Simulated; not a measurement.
# Simulated STM of Au(321), part 2 of 2

Aim: Tersoff-Hamann images and vacuum spectra of Au(321).

Plane-wave DFT, PBE, built-in PAW (the session's first sound run).

So far. Step 2 (Relaxing the slab): The work function of the upper face is 5.07 eV.

## Step 3: Band densities for the images (continued)

Band density in the cb plane at fractional x = 0.141, with atoms of Au within 0.2 Å of it.

Ten steps, logarithmic in the rise over the least value, from '0' (0.00 Å⁻³) to '9' (0.12 Å⁻³), each cell a mean:
```
00123456898733445544456765347898876421000000
00123467798643456664445554347998775421000000
00013467788644457775444444335787765321000000
00012356666544457765433444434567654210000000
00012344555444455654433344444455543210000000
00112334444555444544443444444444332100000000
00123334445676544445544444554443321100000000
01234444445777544456665444455443221000000000
12345665446776544458876544555544321000000000
12456776445666444568987544566654321000000000
13456776543454444578976544577765421100000000
13466677543344444456775433578755432100000000
12456666432334444444554433467654432100000000
12345554432334444433444433345554432110000000
11234444443334444433445554334455543210000000
01233445665433444434456765333566654310000000
00123456887633444444567765335787765321000000
```
Columns run along c (16.0 Å, from fractional 0.25 to 0.87 of the cell), rows up along b (6.5 Å). Atoms in or near the plane, at fractional coordinates: Au at (0.37, 0.93), Au at (0.53, 0.42), Au at (0.68, 0.93).

By hand: a state at energy E under a flat barrier decays with κ = 0.512 √(barrier in eV) Å⁻¹. For the window at +0.1 V the mean barrier is 5.07 − (+0.05) = 5.02 eV, so κ = 1.15 Å⁻¹ for states at the zone centre; the fit gives 1.24 Å⁻¹. It is larger, as for states with momentum along the surface, which decay faster.

Over the biases and setpoints the corrugation runs from 0.57 to 1.3 Å.

## Step 4: A changed input

A run with a changed input: it repeats the earlier run that gave the images with kpoints.mp_grid.grid from [12, 10, 1] to [3, 3, 1]; its output block differs too.

File input.yaml:

```yaml
crystal:
  lattice:
    - [4.99695908, 0.0, 0.0]
    - [-1.66565303, 6.23230295, 0.0]
    - [0.0, 0.0, 25.723406936]
  atoms:
    - { symbol: Au, position: [0.28571429, 0.35714286, 0.3304383444] }
    - { symbol: Au, position: [0.71428571, 0.14285714, 0.3516335513] }
    - { symbol: Au, position: [0.14285714, 0.92857143, 0.3728287583] }
    - { symbol: Au, position: [0.57142857, 0.71428571, 0.3940239652] }
    - { symbol: Au, position: [0.0, 0.5, 0.4152191722] }
    - { symbol: Au, position: [0.4313235376, 0.2855479633, 0.4394891757] }
    - { symbol: Au, position: [0.8560752477, 0.0658469356, 0.4625600978] }
    - { symbol: Au, position: [0.2842724698, 0.8470383175, 0.4845728494] }
    - { symbol: Au, position: [0.7121299431, 0.628563804, 0.5062934247] }
    - { symbol: Au, position: [0.1405995603, 0.416184737, 0.5284368131] }
    - { symbol: Au, position: [0.5678517533, 0.1994046772, 0.5505986129] }
    - { symbol: Au, position: [-0.006282433, -0.0224328527, 0.5707392925] }
    - { symbol: Au, position: [0.4324746049, 0.7573640848, 0.5975723804] }
    - { symbol: Au, position: [0.8590470012, 0.5513318054, 0.6230247901] }
    - { symbol: Au, position: [0.2897003609, 0.3465973809, 0.6417650185] }
    - { symbol: Au, position: [0.7150152127, 0.1253267968, 0.6598789978] }
    - { symbol: Au, position: [0.1461622738, 0.9252569309, 0.6752834677] }
kpoints:
  mp_grid: { grid: [3, 3, 1] }
hamiltonian:
  xc: pbe
scf:
  occupations: { method: fermi_dirac, width: 0.05 }
  convergence: { dr2_threshold: 1.0e-09 }
  n_extra_bands: 33
efield:
  axis: 3
  dipole_correction: true
  ramp_position: 0.97
  ramp_width: 0.06
output:
  band_densities: [{ e_range: [-0.5, 0] }, { e_range: [0, 0.5] }]
  write_potential: true
  write_density: true
  volumetric_format: npy
```

On the command line:

```bash
$ dft run input.yaml --threads 4 --pin off --max-ram 12288MiB --backend cpu --events-out ev --progress --plain --runs-dir out
```

It took 56 s on 4 threads of Arm Neoverse V1, shared host; peak memory 3 GiB.

| quantity | this run | earlier run | difference |
| --- | --- | --- | --- |
| work function, upper face (eV) | 5.052 | 5.072 | -0.020 |
| work function, lower face (eV) | 5.011 | 5.026 | -0.014 |
| dipole along the normal (e·Å) | -0.007040 | -0.008002 | 9.6e-4 |
| decay constant at -0.5 V (Å⁻¹) | 1.266 | 1.263 | 0.0025 |
| corrugation at -0.5 V, setpoint from 2.5 Å (Å) | 1.352 | 1.209 | 0.14 |
| decay constant at +0.5 V (Å⁻¹) | 1.248 | 1.214 | 0.034 |
| corrugation at +0.5 V, setpoint from 2.5 Å (Å) | 1.036 | 1.091 | -0.055 |

What moves beyond 0.01 in its unit (for the dipole 0.5 % and 5e-5 e·Å, for corrugations under 0.1 Å a tenth of their size): dipole along the normal (+0.000962 e·Å), corrugation at -0.5 V, setpoint from 2.5 Å (+0.144 Å), corrugation at +0.5 V, setpoint from 2.5 Å (-0.0551 Å), decay constant at +0.5 V (+0.0339 Å⁻¹) and work function, upper face (-0.0199 eV), among others.

The change shows in the results, which are not taken further.

## Step 5: A changed input: basis.ecutrho_ratio = 8

Another changed input: it repeats the earlier run that gave the images with basis.ecutrho_ratio to 8; its output block differs too.

input.yaml: that of step 4 with these lines changed.

```diff
@@ -24,3 +24,3 @@
 kpoints:
-  mp_grid: { grid: [3, 3, 1] }
+  mp_grid: { grid: [12, 10, 1] }
 hamiltonian:
@@ -41 +41,3 @@
   volumetric_format: npy
+basis:
+  ecutrho_ratio: 8
```

The job ended after 12 min (4 threads; peak memory 10 GiB; 46 min of CPU time).

This step gave:

```yaml
energy_at_zero_smearing: -223535.1539 eV
dipole_along_the_normal: -0.007990 e·Å
decay_constant_at_plus_0p5_v: 1.213 Å⁻¹
step_between_the_vacuum_levels: 0.04642 eV
```

Tip height over the top atom over a1 and a2. Constant current at the density 1.413e-04 e/Å^3, sample bias -0.5 V.

Ten even steps from '0' (1.71 Å) to '9' (2.91 Å):
```
999999999887776666677788
999999999887666556667788
999999998876655555567788
899999887765544344566788
888888876654332233456677
777777665543211122345667
666666554321000012334556
555554433210000001233445
444433322110000001223334
333332222111100111122233
333222222222111112222222
333333333322222222223333
333333333333333333333333
444444444444444444444444
555555555555555555555555
555555655555555666666665
666666666666666666666666
777777777777777777777777
778888888877777777777777
888999988888777777777778
899999999888777777777788
999999999888777666677788
```
Columns: a1 from 0 to 0.958; rows upwards: a2 from 0 to 0.984.

Tip height over the top atom over a1 and a2. Constant current at the density 1.238e-04 e/Å^3, sample bias +0.5 V.

Ten even steps from '0' (1.80 Å) to '9' (2.89 Å):
```
899999999887776666666778
999999999887665555566788
999999998876655444556778
899999887765543334456778
888888876654322223445677
777777665443211112345567
666666554321100011234556
555554433211000001223445
444433322111000001122334
333332222211110011122223
222222222222211111122222
223333333333222222222222
333333444433333333333333
444444444444444444444444
444555555555555555555554
555556666655555566665555
666666666666666666666666
677777777777777777766666
778888888877777777777777
888899998888777777777777
889999999888777776667778
899999999888776666667778
```
Columns: a1 from 0 to 0.958; rows upwards: a2 from 0 to 0.984.

| quantity | this run | earlier run | difference |
| --- | --- | --- | --- |
| work function, upper face (eV) | 5.072 | 5.072 | -2.8e-5 |
| work function, lower face (eV) | 5.026 | 5.026 | 3.8e-5 |
| dipole along the normal (e·Å) | -0.007990 | -0.008002 | 1.2e-5 |
| decay constant at -0.5 V (Å⁻¹) | 1.263 | 1.263 | -5.0e-4 |
| corrugation at -0.5 V, setpoint from 2.5 Å (Å) | 1.211 | 1.209 | 0.0025 |
| decay constant at +0.5 V (Å⁻¹) | 1.213 | 1.214 | -5.1e-4 |
| corrugation at +0.5 V, setpoint from 2.5 Å (Å) | 1.091 | 1.091 | 1.2e-4 |

Nothing in the table moves by 0.01 in its unit (for the dipole 0.5 % and 5e-5 e·Å).

## Step 6: What came out

```yaml
work_function: 5.07 eV
filled_states_sample_bias_minus_0p1_v_setpoint_the_mean_density_at_4_a: corrugation 1.0 Å, highest over Au
filled_states_sample_bias_minus_0p5_v_setpoint_the_mean_density_at_2p5_a: corrugation 1.2 Å, highest over Au
filled_states_sample_bias_minus_0p5_v_setpoint_the_mean_density_at_4_a: corrugation 0.73 Å, highest over Au
filled_states_sample_bias_minus_1_v_setpoint_the_mean_density_at_2p5_a: corrugation 1.2 Å, highest over Au
filled_states_sample_bias_minus_1_v_setpoint_the_mean_density_at_4_a: corrugation 0.69 Å, highest over Au
empty_states_sample_bias_plus_0p1_v_setpoint_the_mean_density_at_2p5_a: corrugation 0.99 Å, highest over Au
empty_states_sample_bias_plus_0p1_v_setpoint_the_mean_density_at_4_a: corrugation 0.57 Å, highest over Au
empty_states_sample_bias_plus_0p5_v_setpoint_the_mean_density_at_2p5_a: corrugation 1.1 Å, highest over Au
empty_states_sample_bias_plus_0p5_v_setpoint_the_mean_density_at_4_a: corrugation 0.67 Å, highest over Au
empty_states_sample_bias_plus_1_v_setpoint_the_mean_density_at_2p5_a: corrugation 1.3 Å, highest over Au
empty_states_sample_bias_plus_1_v_setpoint_the_mean_density_at_4_a: corrugation 0.78 Å, highest over Au
```

What this shows: The bright spots lie over Au in the filled states and over Au in the empty states, with corrugations from 0.57 to 1.3 Å. Between 3 and 5 Å the density falls as exp(−2κz) with κ from 1.11 to 1.29 Å⁻¹, so the current drops by a factor of 9.3 to 13 per ångström. On this stepped face the corrugation is mostly the profile of the step. Windows of 0.1 eV or less hold few states of the mesh, so their images are sensitive to sampling. The Tersoff-Hamann model takes an s-wave tip and leaves out forces between tip and sample. Images nearer than 3 Å are at the edge of what it can describe. The in-plane cell was held at the value typed in, not relaxed. Spin-orbit coupling is left out, which matters for the bands of elements this heavy.

[Logs are printed without paths, hosts, clocks, repeated set-up lines and the standing remarks that a program may print on its own settings, such as how far it seeks lower states.]

[Hosts, paths, dates, database ids (printed as entryN), source tags and the programs' standing remarks are cut or masked in the printed files.]
